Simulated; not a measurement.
# Structural relaxation of random alloy of the zinc-blende GaP-GaAs line, x = 0.25 (64 atoms), part 2 of 3

How does random alloy of the zinc-blende GaP-GaAs line, x = 0.25 (64 atoms) relax, and what do bonds, charges and levels look like afterwards?

Kohn-Sham DFT, PBE, PAW (set soft_2), plane waves.

The cell: 32 Ga, 24 P and 8 As. The host structure and its lattice constant were typed by rule, without a check against the phase diagram. Only the Γ point is sampled in the main run, in a cell whose shortest periodic width is 11 Å.

So far. Step 3 (Cell and atoms relaxed): The relaxation changed the energy by -14.4 meV/atom, and atoms moved by 0.058 Å r.m.s., 0.11 Å at most.

## (5) Single point at the relaxed geometry

One more single point at the end of the walk gives the fuller output and checks the residual forces.

Contents of input.yaml:

```yaml
crystal:
  lattice:
    - [11.14338, -8.0e-05, -0.00014]
    - [-8.0e-05, 11.1431, -0.00021]
    - [-0.00014, -0.00021, 11.14255]
  atoms:
    - { symbol: Ga, position: [0.99659, 0.00448, 0.00372] }
    - { symbol: P, position: [0.12512, 0.12745, 0.12506] }
    - { symbol: Ga, position: [0.00013, 0.25022, 0.24983] }
    - { symbol: P, position: [0.12612, 0.37404, 0.37283] }
    [... 54 atom lines left out ...]
    - { symbol: Ga, position: [0.49736, 0.74613, 0.75453] }
    - { symbol: As, position: [0.62599, 0.87631, 0.8772] }
    - { symbol: Ga, position: [0.75271, 0.4964, 0.75355] }
    - { symbol: P, position: [0.87505, 0.62299, 0.87734] }
    - { symbol: Ga, position: [0.74883, 0.75655, 0.49936] }
    - { symbol: P, position: [0.87285, 0.87752, 0.6252] }
kpoints:
  mp_grid: { grid: [1, 1, 1] }
hamiltonian:
  xc: pbe
scf:
  occupations: { method: fermi_dirac, width: 0.025 }
output:
  forces: true
  stress: true
  populations: true
  dos:
    method: { smearing: { sigma: 0.08 } }
    de: 0.05
    projected: { site_lists: { As: [As], Ga: [Ga], P: [P] } }
  eigenvalues: true
  write_density: true
  write_potential: true
  volumetric_format: npy
```

The run is started by

```console
dft run input.yaml --threads 4 --pin off --max-ram 8192MiB --backend cpu --events-out ev --progress --plain --runs-dir out
```

Numbers of over 12 decimals in the logs are rounded to 6 here.

Log:

```text
[...]
Crystal: 64 atoms, lattice volume = 1383.590 Å³
Basis set: ecut = 420 eV, 27081 PW (Γ), exchange–correlation on 150×150×150 points (8 copies of the dense FFT grid, shifted against one another)
Bands: 394, of which v1, the nominal top of the filled ones, is band 328 counted from 1 (327 counted from 0)
Symmetry: 1 space group operations
[...]
k-points: 1
[...]
SCF iter   1: F=—  HF=-178062.810602 eV  |F-HF|=—  |Δ(HF+E_count)|=         —  Δρ=1.73e-3  dr2=3.01e-2  ethr=1.77e-3  ⟨swp⟩=7.0  Hψ=1500  notcnv=0  defer=16
[...]
SCF iter   9: F=-178062.750170 eV  HF=-178062.750170 eV  |F-HF|=1.08e-9  |Δ(HF+E_count)|=   1.32e-8  Δρ=7.93e-7  dr2=1.01e-8  ethr=1.52e-11  ⟨swp⟩=19.0  Hψ=2999  notcnv=0
SCF 1 converged in 9 iterations: F = -178062.750170 eV  dr2 = 1.01e-8
[...]
SCF converged after 9 iterations
Free energy (F): -178062.750170 eV
[...]
Internal energy: -178062.750170 eV  (E = F + TS)
E sigma→0 (E₀):  -178062.750170 eV
Fermi energy:    7.562039 eV
[...]
--- Forces (eV/Å), atoms counted from 1 ---
  atom   1  Ga    -0.00077004    -0.00070790    -0.00051062
  atom   2  P      0.00079858    -0.00042096     0.00141384
  atom   3  Ga    -0.00099649     0.00158846     0.00037415
  atom   4  P     -0.00170213     0.00111955    -0.00131118
  atom   5  Ga    -0.00049408     0.00124320     0.00003100
  atom   6  P     -0.00089889    -0.00085743     0.00165574
  atom   7  Ga     0.00038382     0.00103505     0.00117244
  atom   8  P      0.00091712    -0.00212059    -0.00011508
  atom   9  Ga     0.00033269    -0.00134085     0.00035437
  atom  10  As     0.00102883    -0.00202269     0.00024338
  atom  11  Ga     0.00036462    -0.00012093     0.00028255
  atom  12  P      0.00083827     0.00093082     0.00033836
  atom  13  Ga    -0.00049287     0.00011364     0.00027563
  atom  14  P      0.00043276    -0.00038280    -0.00168307
[...]
atom  63  Ga     0.00044836     0.00005102     0.00102419
  atom  64  P     -0.00030312     0.00092319    -0.00286919
  max |Σ_I F_I| component: 2.40e-6 eV/Å
--- Stress (GPa, compression-positive) ---
        0.003161       0.000731      -0.001077
        0.000731       0.004069      -0.000591
       -0.001077      -0.000591       0.004540
  P = ⅓ Tr σ = 0.0039 GPa (0.039 kbar)
--- Band table (eV) ---
[...]
--- Löwdin populations: 64 sites ---
  site symbol       q [e]
     0     Ga     12.9218
     1      P      5.0301
     2     Ga     12.9186
[...]
63      P      5.0253
  spilling = 0.002205 (of n_electrons = 656.000000)
```

It took 24 s on 4 threads of Arm Neoverse V1, shared host; peak memory 1.8 GiB.

Read from the output:

* free energy: -178062.7502 eV
* free energy per atom: -2782.2305 eV/atom
* SCF cycles: 9
* pressure: 0.003924 GPa
* r.m.s. force component: 0.00105 eV/Å
* longest force: 0.00307 eV/Å
* Fermi energy: 7.562 eV
* gap (highest filled to lowest empty level): 1.138 eV
* spilling of the projection: 0.002205

Löwdin charges by element (they lack the spilled electrons, 0.023 e an atom on average):

| element | coordination | atoms | mean charge (e) | spread | least | most |
| --- | --- | --- | --- | --- | --- | --- |
| As | all | 8 | -0.0443 | 9.0e-4 | -0.0455 | -0.043 |
| Ga | all | 32 | 0.0783 | 0.0026 | 0.0731 | 0.0847 |
| P | all | 24 | -0.0294 | 0.0016 | -0.0329 | -0.0253 |

Density of states as counts of states in windows of 1 eV (from the Fermi level), total and the larger projections:

| from (eV) | to (eV) | total | P p | Ga p | Ga s | As p | P s | Ga d |
| --- | --- | --- | --- | --- | --- | --- | --- | --- |
| -18 | -16 | 0.0 | 0.0 | 0.0 | 0.0 | 0.0 | 0.0 | 0.0 |
| -16 | -15 | 314.4 | 0.9 | 0.4 | 0.1 | 0.2 | 1.2 | 311.2 |
| -15 | -14 | 5.7 | 0.0 | 0.0 | 0.0 | 0.0 | 0.0 | 5.7 |
| -14 | -13 | 0.0 | 0.0 | 0.0 | 0.0 | 0.0 | 0.0 | 0.0 |
| -13 | -12 | 3.4 | 0.0 | 0.3 | 1.2 | 0.0 | 1.1 | 0.0 |
| -12 | -11 | 36.5 | 1.0 | 8.3 | 6.9 | 0.4 | 12.4 | 0.9 |
| -11 | -10 | 22.8 | 0.1 | 6.1 | 1.2 | 0.0 | 11.9 | 0.8 |
| -10 | -9 | 1.3 | 0.0 | 0.4 | 0.0 | 0.0 | 0.8 | 0.0 |
| -9 | -8 | 0.0 | 0.0 | 0.0 | 0.0 | 0.0 | 0.0 | 0.0 |
| -8 | -7 | 20.3 | 7.2 | 1.3 | 9.7 | 1.8 | 0.1 | 0.0 |
| -7 | -6 | 14.4 | 4.7 | 1.3 | 5.7 | 1.4 | 0.8 | 0.1 |
| -6 | -5 | 15.3 | 4.7 | 1.7 | 5.2 | 1.7 | 1.5 | 0.1 |
| -5 | -4 | 20.6 | 9.5 | 3.3 | 3.6 | 1.6 | 1.9 | 0.2 |
| -4 | -3 | 51.3 | 22.9 | 18.5 | 1.2 | 7.9 | 0.3 | 0.2 |
| -3 | -2 | 24.1 | 13.2 | 6.9 | 0.0 | 3.7 | 0.0 | 0.2 |
| -2 | -1 | 40.0 | 21.0 | 10.0 | 0.0 | 8.5 | 0.0 | 0.3 |
| -1 | 0 | 6.0 | 3.5 | 0.7 | 0.0 | 1.6 | 0.0 | 0.1 |
| 0 | 1 | 11.7 | 0.7 | 2.8 | 4.0 | 0.2 | 2.7 | 0.0 |
| 1 | 2 | 22.3 | 3.8 | 7.8 | 5.1 | 1.3 | 1.4 | 0.1 |
| 2 | 3 | 35.1 | 6.6 | 10.8 | 6.7 | 2.0 | 3.6 | 0.1 |
| 3 | 4 | 19.6 | 4.9 | 8.3 | 2.6 | 1.0 | 0.2 | 0.0 |

The stored curve holds about 576 of the 656 electrons; the rest, give or take the few that broadening carries across the Fermi level, lie in deeper levels below its range.

The levels nearest the highest filled one (over half full), pooled over k-points and spins:

| level less the highest filled one (eV) | occupation |
| --- | --- |
| -0.944 | 2 |
| -0.933 | 2 |
| -0.892 | 2 |
| -0.0115 | 2 |
| -0.0057 | 2 |
| 0 | 2 |
| 1.14 | 0 |
| 1.33 | 0 |
| 1.33 | 0 |
| 1.33 | 0 |
| 1.34 | 0 |
| 1.56 | 0 |

Electrostatic potential energy in the ac plane at fractional y = 0.127, with atoms of P and As within 0.2 Å of it. With pseudopotentials it is smooth inside the atoms' cores, unlike the true potential.

Ten even steps from '0' (-55 eV) to '9' (11 eV), each cell a mean:
```
9999999999988999999999999988899
9999999998533689999999999743589
9999999997200279999999998400169
9999999998301489999999998510269
9999999999866899999999999876789
9999999999999999999999999999999
9998889999999999999889999999999
9877878999999999985347999999999
9779987999999999961004899999999
9879977999999999972015899999999
9987778999999999987668999999999
9999999999999999999999999999999
9999999999988999999999999988999
9999999998634689999999999743589
9999999997200279999999998400169
9999999998300389999999998510269
9999999999766799999999999866789
9999999999999999999999999999999
9998899999999999999889999999999
9963358999999999985347999999999
9830017999999999961004899999999
9840037999999999972015899999999
9986679999999999987678999999999
9999999999999999999999999999999
```
Columns run along a (11.1 Å; values clipped at the 3rd and 97th percentile), rows up along c (11.1 Å). Atoms in or near the plane, at fractional coordinates: P at (0.13, 0.13), P at (0.38, 0.37), As at (0.12, 0.62), P at (0.38, 0.88), P at (0.63, 0.13), P at (0.87, 0.37), P at (0.63, 0.62), P at (0.87, 0.88).

Valence density in the ac plane at fractional y = 0.127, with atoms of P and As within 0.2 Å of it. It is the smooth field of the valence electrons, not physical close to the nuclei.

Ten steps, logarithmic in the rise over the least value, from '_' (0 e/Å³) to '@' (22 e/Å³), each cell a mean:
```
________________......::::......________________....::::::....
________________..::::::::::::..______________....::::::::::..
________________..::::....::::..______________..::::....::::..
________________..::::::::::::..______________..::::::::::::..
________________....::::::::....________________..::::::::::..
________________..............__________________............__
__....::::::....________________......::::......______________
..::--++**==::..________________..::::::::::....______________
..::**@@@@##--..________________..::::....::::..______________
..::++%%%%**--..________________..::::..::::::..______________
....::--==::::..________________..::::::::::....______________
__............__________________..............________________
__________________....::::......________________....::::......
________________..::::::::::::..______________....::::::::::..
________________..::::....::::..______________..::::....::::..
________________..::::::::::::..______________..::::::..::::..
________________....::::::::....________________..::::::::::..
________________..............__________________..............
......::::......________________......::::....________________
..::::::::::::..________________..::::::::::....______________
..::::....::::..________________..::::....::::..______________
..::::::::::::..________________..::::::::::::..______________
....::::::::....________________..::::::::::....______________
..............__________________..............________________
```
Columns run along a (11.1 Å), rows up along c (11.1 Å). Atoms in or near the plane, at fractional coordinates: P at (0.13, 0.13), P at (0.38, 0.37), As at (0.12, 0.62), P at (0.38, 0.88), P at (0.63, 0.13), P at (0.87, 0.37), P at (0.63, 0.62), P at (0.87, 0.88).

Mean Löwdin charges: As -0.04, Ga +0.08, P -0.03 e. Charges this small depend on the projection, at times even in sign.

A closer look about As60, one of the 8 As atoms: 10 atoms, nearest first, numbered in the order of the input, with positions taken from that point.

| atom | x | y | z | distance (Å) | bonds | Löwdin charge (e) |
| --- | --- | --- | --- | --- | --- | --- |
| As60 | 0.00 | 0.00 | 0.00 | 0.00 | 4 | -0.05 |
| Ga59 | -1.43 | -1.45 | -1.37 | 2.45 | 4 | 0.07 |
| Ga33 | -1.43 | 1.42 | 1.41 | 2.46 | 4 | 0.08 |
| Ga55 | 1.41 | -1.44 | 1.41 | 2.46 | 4 | 0.08 |
| Ga45 | 1.40 | 1.43 | -1.44 | 2.47 | 4 | 0.08 |
| P56 | 2.76 | 0.00 | 2.76 | 3.91 | 4 | -0.03 |
| P24 | -2.78 | -0.01 | 2.77 | 3.93 | 4 | -0.03 |
| P64 | 2.75 | 0.01 | -2.81 | 3.93 | 4 | -0.03 |
| P34 | -0.01 | 2.79 | 2.77 | 3.93 | 4 | -0.03 |
| P46 | 2.76 | 2.80 | -0.01 | 3.93 | 4 | -0.03 |

The column of bonds counts only the pairs Ga-P within 2.83 Å, Ga-As within 2.88 Å; other neighbours, such as metal atoms beside each other in a compound, aren't counted, and periodic images can show an atom twice.

## (6) K-mesh 2×2×2

Large cells are often run on few k-points; this run checks whether the reference had enough.

Edit input.yaml of step 5 so:

```diff
@@ -8,3 +8,3 @@
 kpoints:
-  mp_grid: { grid: [1, 1, 1] }
+  mp_grid: { grid: [2, 2, 2] }
 hamiltonian:
@@ -22,4 +22 @@
   eigenvalues: true
-  write_density: true
-  write_potential: true
-  volumetric_format: npy
```

Log:

```text
[...]
Crystal: 64 atoms, lattice volume = 1383.590 Å³
Basis set: ecut = 420 eV, 27081 PW (Γ), exchange–correlation on 150×150×150 points (8 copies of the dense FFT grid, shifted against one another)
Bands: 394, of which v1, the nominal top of the filled ones, is band 328 counted from 1 (327 counted from 0)
Symmetry: 1 space group operations
[...]
k-points: 8
[...]
SCF iter   1: F=—  HF=-178067.892278 eV  |F-HF|=—  |Δ(HF+E_count)|=         —  Δρ=1.47e-3  dr2=4.94e-2  ethr=1.77e-3  ⟨swp⟩=7.1  Hψ=12154  notcnv=0  defer=204
[...]
SCF iter   7: F=—  HF=-178067.835908 eV  |F-HF|=—  |Δ(HF+E_count)|=   1.72e-8  Δρ=5.97e-6  dr2=3.90e-7  ethr=6.57e-10  ⟨swp⟩=3.0  Hψ=5766  notcnv=0  defer=428
SCF iter   8: F=-178067.835909 eV  HF=-178067.835909 eV  |F-HF|=8.79e-9  |Δ(HF+E_count)|=   5.39e-7  Δρ=2.29e-6  dr2=4.73e-8  ethr=1.52e-11  ⟨swp⟩=12.1  Hψ=15506  notcnv=0
SCF 1 converged in 8 iterations: F = -178067.835909 eV  dr2 = 4.73e-8
[...]
SCF converged after 8 iterations
Free energy (F): -178067.835909 eV
[...]
Internal energy: -178067.835909 eV  (E = F + TS)
E sigma→0 (E₀):  -178067.835909 eV
Fermi energy:    7.518876 eV
[...]
Σ components = -178067.835909   (vs F -178067.835909, Δ=0.00e0)
--- Forces (eV/Å), atoms counted from 1 ---
  atom   1  Ga    -0.01486763     0.01536622     0.01312808
  atom   2  P      0.00248788    -0.01119054    -0.00027452
  atom   3  Ga    -0.00118190     0.00057868     0.00304587
  atom   4  P     -0.00351917     0.00665448     0.00729054
[...]
atom  64  P      0.00728162    -0.00663905    -0.00267955
  max |Σ_I F_I| component: 4.56e-6 eV/Å
--- Stress (GPa, compression-positive) ---
       -0.298175       0.000773      -0.000776
        0.000773      -0.295066      -0.000252
       -0.000776      -0.000252      -0.295686
  P = ⅓ Tr σ = -0.2963 GPa (-2.963 kbar)
--- Band table (eV; the first three rows and the last of 8) ---
[...]
--- Löwdin populations: 64 sites ---
  site symbol       q [e]
     0     Ga     12.9415
     1      P      5.0091
     2     Ga     12.9375
[...]
63      P      5.0040
  spilling = 0.002300 (of n_electrons = 656.000000)
```

Elapsed: 3.7 min, on 4 threads; peak memory 6.1 GiB.

The program notes that it cut back its work space to fit the memory limit.

Geometry and reference: those of the single point at the relaxed geometry.

Forces differ from those of the single point at the relaxed geometry by 9.7 meV/Å r.m.s.; the energy by -79 meV/atom, the pressure by -0.30 GPa and the gap by +0.013 eV. It took 3.7 min and 8 cycles; the reference's time can't be set against it, since the two runs asked for unlike analyses.

(Part 2 of 3 ends here.)

[Logs are printed without paths, hosts, clocks, repeated set-up lines and the standing remarks that a program may print on its own settings, such as how far it seeks lower states.]

[Hosts, paths, dates, database ids (printed as entryN), source tags and the programs' standing remarks are cut or masked in the printed files.]
